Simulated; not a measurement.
## GeH (chair-type functionalised monolayer): band edges against the vacuum level

Aim: where the band edges of GeH (chair-type functionalised monolayer) lie below the vacuum, level by level.

Program: an electronic-structure code. Level of theory: density functionals and G0W0, plane waves, PAW, Coulomb interaction cut off across the vacuum. Results are calculated unless marked as measured.

Most raw output is cut from this account.

## 1. The structure

The cell holds 4 atoms: 2 Ge and 2 H. Cell: a = 3.966 Å, b = 3.966 Å, c = 30.800 Å, α = 90.0°, β = 90.0°, γ = 120.0°. It derives from Ge1H1. Vacuum lies along c.

The structure was relaxed with LDA. The runs that relaxed it are not among those shown. The Coulomb interaction is cut off across the vacuum.

## 2. LDA, 6×6×1 mesh

The cheap functional maps the bands first; the places of the edges decide which points the dearer methods must see.

This step: DFT, LDA, plane waves, PAW; PAW set soft_1.

File input.yaml:

```yaml
crystal:
  lattice:
    - [3.9656224036, 0.0, 0.0]
    - [-1.9828112018, 3.4343297434, 0.0]
    - [0.0, 0.0, 30.8]
  atoms:
    - { symbol: Ge, position: [0.3333333333, 0.6666666667, 0.5118603261] }
    - { symbol: Ge, position: [0.6666666667, 0.3333333333, 0.4881396739] }
    - { symbol: H, position: [0.3333333333, 0.6666666667, 0.5618823602] }
    - { symbol: H, position: [0.6666666667, 0.3333333333, 0.4381176398] }
  periodic: [true, true, false]
kpoints:
  mp_grid: { grid: [6, 6, 1] }
  band_path:
    path:
      - [0, 0, 0]
      - [0.5, 0, 0]
      - [0.3333333333333, 0.3333333333333, 0]
      - [0, 0, 0]
    npoints: 10
hamiltonian:
  xc: lda
  pseudopotentials: { kind: paw, paw: { folder: soft_1 }, xc_functional: pbe }
scf:
  occupations: { method: fermi_dirac, width: 0.02 }
  n_extra_bands: 5
output:
  eigenvalues: true
  forces: true
  stress: true
  write_density: true
  write_potential: true
  elf: true
  volumetric_format: npy
```

On the command line:

```bash
$ dft run input.yaml --threads 2 --pin off --max-ram 73728MiB --backend cuda --events-out ev --progress --plain --runs-dir out --devices 1 --max-vram 13GiB
```

Wall time 6.8 s (1 × NVIDIA H100 80GB HBM3 (shared by 6 runs) with 2 threads of AMD EPYC 7R13 (Zen 3), shared host); peak memory 1 GiB.

This step gave:

- filled bands: 15
- gap: 1.245 eV
- valence top at: Γ
- conduction bottom at: Γ
- least direct gap: 1.245 eV
- cell height: 30.80 Å
- thickness between outer atoms: 3.812 Å
- ionisation potential (top face): 4.968 eV
- electron affinity (top face): 3.722 eV

The gap is direct, at Γ.

The planar mean of the electrostatic potential energy by height above the sheet's middle:

```tsv
height above the sheet's middle (Å)	planar mean of the electrostatic potential energy (eV)
-4.5	-0.00104
-4.0	-0.00508
-3.5	-0.0223
-3.0	-0.102
-2.5	-0.484
-2.0	-2.06
-1.5	-2.12
-1.0	-5.84
-0.5	-9.92
0.0	-12.7
0.5	-9.92
1.0	-5.84
1.5	-2.12
2.0	-2.06
2.5	-0.484
3.0	-0.102
3.5	-0.0223
4.0	-0.00508
4.5	-0.00104
```

## 3. r2SCAN, 6×6×1 mesh

The meta-GGA depends on the orbitals through the kinetic-energy density, which usually opens the gap somewhat.

This step: DFT, r2SCAN, plane waves, PAW; PAW set soft_1.

input.yaml, the sections that differ from step 2:

```yaml
kpoints:
  mp_grid: { grid: [6, 6, 1] }
  band_path:
    path: [[0.0, 0.0, 0.0], [0.5, 0.0, 0.0], [0.3333333333, 0.3333333333, 0.0]]
    npoints: 1
hamiltonian:
  xc: r2scan
  pseudopotentials: { kind: paw, paw: { folder: soft_1 } }
scf:
  occupations: { method: fixed }
  n_extra_bands: 5
# crystal, output: as in step 2
```

It took 6 s on 1 × NVIDIA H100 80GB HBM3 (shared by 6 runs) with 2 threads; peak memory 1.5 GiB.

This step gave:

| Quantity | Value |
| --- | --- |
| gap | 1.729 eV |
| valence top at | Γ |
| conduction bottom at | Γ |
| least direct gap | 1.729 eV |
| cell height | 30.80 Å |
| thickness between outer atoms | 3.812 Å |
| ionisation potential (top face) | 5.002 eV |
| electron affinity (top face) | 3.273 eV |

The gap stands +0.48 eV against LDA.

## 4. HSE06, 6×6×1 mesh

HSE06 mixes in a quarter of exact exchange at short range. Exchange couples all pairs of k points, which makes a full band path dear, so levels are read on the mesh and at chosen points.

This step: DFT, HSE06, plane waves, PAW; PAW set soft_1.

input.yaml: that of step 3 with these lines changed.

```diff
@@ -17,3 +17,3 @@
 hamiltonian:
-  xc: r2scan
+  xc: hse06
   pseudopotentials: { kind: paw, paw: { folder: soft_1 } }
@@ -22,9 +22,4 @@
   n_extra_bands: 5
+  convergence: { dr2_threshold: 1.0e-10 }
 output:
   eigenvalues: true
-  forces: true
-  stress: true
-  write_density: true
-  write_potential: true
-  elf: true
-  volumetric_format: npy
```

Wall time 21 s (1 × NVIDIA H100 80GB HBM3 (shared by 6 runs) with 2 threads); peak memory 1.4 GiB; 23 s of CPU time.

This step gave:

| Item | Value |
| --- | --- |
| gap | 2.171 eV |
| valence top at | Γ |
| conduction bottom at | Γ |
| least direct gap | 2.171 eV |
| ionisation potential (top face) | 5.217 eV |
| electron affinity (top face) | 3.046 eV |

The gap stands +0.93 eV against LDA.

## 5. PBE0, 6×6×1 mesh

PBE0 differs from HSE06 by long-range exchange, so the pair shows what that tail is worth.

This step: DFT, PBE0, plane waves, PAW; PAW set soft_1.

input.yaml: that of step 4 with these lines changed.

```diff
@@ -17,3 +17,3 @@
 hamiltonian:
-  xc: hse06
+  xc: pbe0
   pseudopotentials: { kind: paw, paw: { folder: soft_1 } }
@@ -22,3 +22,2 @@
   n_extra_bands: 5
-  convergence: { dr2_threshold: 1.0e-10 }
 output:
```

Run time: 11 s. Hardware: 1 × NVIDIA H100 80GB HBM3 (shared by 6 runs) with 2 threads; peak memory 1.4 GiB; 14 s of CPU time.

Numbers from this step:

- gap: 2.799 eV
- valence top at: Γ
- conduction bottom at: Γ
- least direct gap: 2.799 eV
- ionisation potential (top face): 5.543 eV
- electron affinity (top face): 2.744 eV

The gap stands +1.55 eV against LDA.

## 6. G0W0@LDA, 195 bands, 6×6×1 mesh

Now the one-shot GW correction: screening in the RPA, then the self-energy of the levels asked for. This step takes PAW set soft_1 files.

This step: G0W0 on LDA, plane waves, PAW; PAW set soft_1.

input.yaml: that of step 5 with these lines changed.

```diff
@@ -13,12 +13,12 @@
   mp_grid: { grid: [6, 6, 1] }
-  band_path:
-    path: [[0.0, 0.0, 0.0], [0.5, 0.0, 0.0], [0.3333333333, 0.3333333333, 0.0]]
-    npoints: 1
 hamiltonian:
-  xc: pbe0
-  pseudopotentials: { kind: paw, paw: { folder: soft_1 } }
+  xc: lda
+  pseudopotentials: { kind: paw, paw: { folder: soft_1 }, xc_functional: pbe }
 scf:
   occupations: { method: fixed }
-  n_extra_bands: 5
-output:
-  eigenvalues: true
+gw:
+  n_empty_bands: 180
+  ecut_chi: 33.0
+  qp_bands: [v2, c2]
+  qp_kpoints: band_edges
+  screening: { model: contour_deformation }
```

The job ended after 9 s (1 × NVIDIA H100 80GB HBM3 (shared by 6 runs) with 2 threads; peak memory 1.4 GiB; 8.9 s of CPU time).

Numbers from this step:

- bands summed: 195
- plane waves in the screening matrix: 167
- G0W0 gap on the mesh: 2.161 eV
- k of the valence top: 0, 0, 0
- k of the conduction bottom: 0, 0, 0
- starting gap on the mesh: 1.245 eV
- least direct G0W0 gap on the computed points: 2.161 eV

The gap on the mesh goes from 1.25 eV to 2.16 eV, a correction of +0.92 eV. The program marks an edge row as in doubt. Between the two edge states, bare exchange in place of the xc potential would open the gap by 5.26 eV, and correlation takes back 4.35 eV.

## 7. G0W0@LDA, 525 bands, 6×6×1 mesh

Another rung: the empty bands reach about as high as the screening cutoff, so the two stay in balance.

input.yaml: that of step 6 with these lines changed.

```diff
@@ -19,4 +19,4 @@
 gw:
-  n_empty_bands: 180
-  ecut_chi: 33.0
+  n_empty_bands: 510
+  ecut_chi: 66.0
   qp_bands: [v2, c2]
```

The job ended after 21 s (1 × NVIDIA H100 80GB HBM3 (shared by 6 runs) with 2 threads; peak memory 2.1 GiB).

This step gave:

```yaml
bands_summed: 525
plane_waves_in_the_screening_matrix: 539
g0w0_gap_on_the_mesh: 2.370 eV
k_of_the_valence_top: 0, 0, 0
k_of_the_conduction_bottom: 0, 0, 0
starting_gap_on_the_mesh: 1.245 eV
least_direct_g0w0_gap_on_the_computed_points: 2.370 eV
```

Against the run with 6×6×1 mesh, 180 empty bands, screening to 33 eV, PAW set soft_1 files, the gap moves by +0.21 eV.

## 8. G0W0@LDA, 1113 bands, 6×6×1 mesh

input.yaml: that of step 7 with these lines changed.

```diff
@@ -18,5 +18,6 @@
   occupations: { method: fixed }
+  convergence: { dr2_threshold: 1.0e-10 }
 gw:
-  n_empty_bands: 510
-  ecut_chi: 66.0
+  n_empty_bands: 1098
+  ecut_chi: 110.0
   qp_bands: [v2, c2]
```

It took 38 s on 1 × NVIDIA H100 80GB HBM3 (shared by 6 runs) with 2 threads; peak memory 3.7 GiB; 54 s of CPU time.

This step gave:

| Item | Value |
| --- | --- |
| bands summed | 1113 |
| plane waves in the screening matrix | 1115 |
| G0W0 gap on the mesh | 2.391 eV |
| k of the valence top | 0, 0, 0 |
| k of the conduction bottom | 0, 0, 0 |
| starting gap on the mesh | 1.245 eV |
| least direct G0W0 gap on the computed points | 2.391 eV |

Against the run with 6×6×1 mesh, 510 empty bands, screening to 66 eV, PAW set soft_1 files, the gap moves by +0.02 eV.

## 9. G0W0@LDA, 2033 bands, 6×6×1 mesh

input.yaml: that of step 8 with these lines changed.

```diff
@@ -18,6 +18,5 @@
   occupations: { method: fixed }
-  convergence: { dr2_threshold: 1.0e-10 }
 gw:
-  n_empty_bands: 1098
-  ecut_chi: 110.0
+  n_empty_bands: 2018
+  ecut_chi: 165.0
   qp_bands: [v2, c2]
```

Run time: 2.1 min. Hardware: 1 × NVIDIA H100 80GB HBM3 (shared by 6 runs) with 2 threads; peak memory 8 GiB; 3.2 min of CPU time.

This step gave:

```
bands summed                                 : 2033
plane waves in the screening matrix          : 1919
G0W0 gap on the mesh                         : 2.341 eV
k of the valence top                         : 0, 0, 0
k of the conduction bottom                   : 0, 0, 0
starting gap on the mesh                     : 1.245 eV
least direct G0W0 gap on the computed points : 2.341 eV
```

Against the run with 6×6×1 mesh, 1098 empty bands, screening to 110 eV, PAW set soft_1 files, the gap moves by −0.05 eV.

## 10. Edges on one scale

Energies in eV below the vacuum level of the top face. Times are wall times on 1 × NVIDIA H100 80GB HBM3 (shared by 6 runs) with 2 threads of AMD EPYC 7R13 (Zen 3), shared host, good to a factor of about two.

```tsv
level	mesh	ionisation potential	electron affinity	difference	time
LDA	6×6×1	4.97	3.72	1.25	6.8 s
r2SCAN	6×6×1	5.00	3.27	1.73	6 s
HSE06	6×6×1	5.22	3.05	2.17	21 s
PBE0	6×6×1	5.54	2.74	2.80	11 s
G0W0@LDA, 195 bands	6×6×1	4.85	2.69	2.16	9 s
G0W0@LDA, 525 bands	6×6×1	5.23	2.86	2.37	21 s
G0W0@LDA, 1113 bands	6×6×1	5.43	3.04	2.39	38 s
G0W0@LDA, 2033 bands	6×6×1	5.53	3.18	2.34	2.1 min
```

## 11. What came out

```yaml
lda: IP 4.97 eV, EA 3.72 eV
r2scan: IP 5.00 eV, EA 3.27 eV
hse06: IP 5.22 eV, EA 3.05 eV
pbe0: IP 5.54 eV, EA 2.74 eV
g0w0_lda_2033_bands_short_of_the_band_limit: IP 5.53 eV, EA 3.18 eV
estimated_g0w0_limit: IP 5.64 eV, EA 3.36 eV
known_limits: not at the basis limit; coarse mesh for a sheet; no spin-orbit coupling
```

What this shows: From 195 to 2033 bands the ionisation potential grows by +0.68 eV while the gap changes by +0.18 eV. A line in one over the bands estimates limits of 5.64 eV and 3.36 eV; the pair below gives 5.61 eV for the first. Against LDA, G0W0 at that limit moves the valence edge by −0.67 eV and the conduction edge by +0.36 eV. Absolute G0W0 levels, the valence edge above all, usually converge more slowly with bands than the gap, and all values hold for this one mesh. The mesh in the plane is coarse for a sheet; gap and any exciton binding can still move on denser ones. The many-body steps are scalar-relativistic: spin-orbit coupling is not in them. The program marks a band-edge row as in doubt, so the gap is less sure than its digits.

[Paths, hosts, dates, memory and timing lines, banners, echoed tables and standing remarks are left out of the program output.]

[Logs are printed without paths, hosts, clocks, repeated set-up lines and the standing remarks that a program may print on its own settings, such as how far it seeks lower states.]

[Runs of the session that timed out or met a known fault of the program may be left out.]

[Cells called generated may have been cut or substituted from an entry of the Crystallography Open Database or the Materials Project.]

[Hosts, paths, dates, database ids (printed as entryN), source tags and the programs' standing remarks are cut or masked in the printed files.]
